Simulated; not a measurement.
Some values are withheld and marked by numbers in brackets.

```
The perfect Ir wire along [100], 9 atoms a period
1.0
    10.67000    0.00000    0.00000
     0.00000   10.67000    0.00000
     0.00000    0.00000    3.56723
Ir
9
Direct
  0.32497 0.32497 0.00000
  0.32497 0.67503 0.00000
  0.50000 0.50000 0.00000
  0.67503 0.32497 0.00000
  0.67503 0.67503 0.00000
  0.31695 0.50000 0.50000
  0.50000 0.31695 0.50000
  0.50000 0.68305 0.50000
  0.68305 0.50000 0.50000
# method: DFT PBE, plane waves, PAW; relaxation of a wire's period; PAW set soft_1 (and 1 further level or step)
# program: unnamed code
# settings of one run: cutoff 420 eV, 1×1×21 k-mesh, Fermi-Dirac occupations, smearing width 0.05 eV, PAW set soft 1
# cost: 2 runs, 69 s in all on 4 threads of Arm Neoverse V2, shared host (the runs of this entry)
# notes: Values taken over the cell’s volume include its vacuum. Spin-orbit coupling is left out. Spin-orbit coupling is left out, which matters for the bands of heavy atoms.
# cell length, PBE: 3.567 Å
# ballistic conductance by band crossings, a lower bound, PBE: [1]
```

**Question.** What are the withheld values?

[1] ballistic conductance by band crossings, a lower bound, PBE (Ir wire along [100], 9 atoms a period): 6 G₀. Under PBE the cell's length is 3.57 Å, and the bands cross the Fermi level 6 times between Γ and Z, which gives a perfect wire at least 6 G₀ (opposite crossings within one step of the path cancel in such a count).

[Logs are printed without paths, hosts, clocks, repeated set-up lines and the standing remarks that a program may print on its own settings, such as how far it seeks lower states.]

[Hosts, paths, dates, database ids (printed as entryN), source tags and the programs' standing remarks are cut or masked in the printed files.]
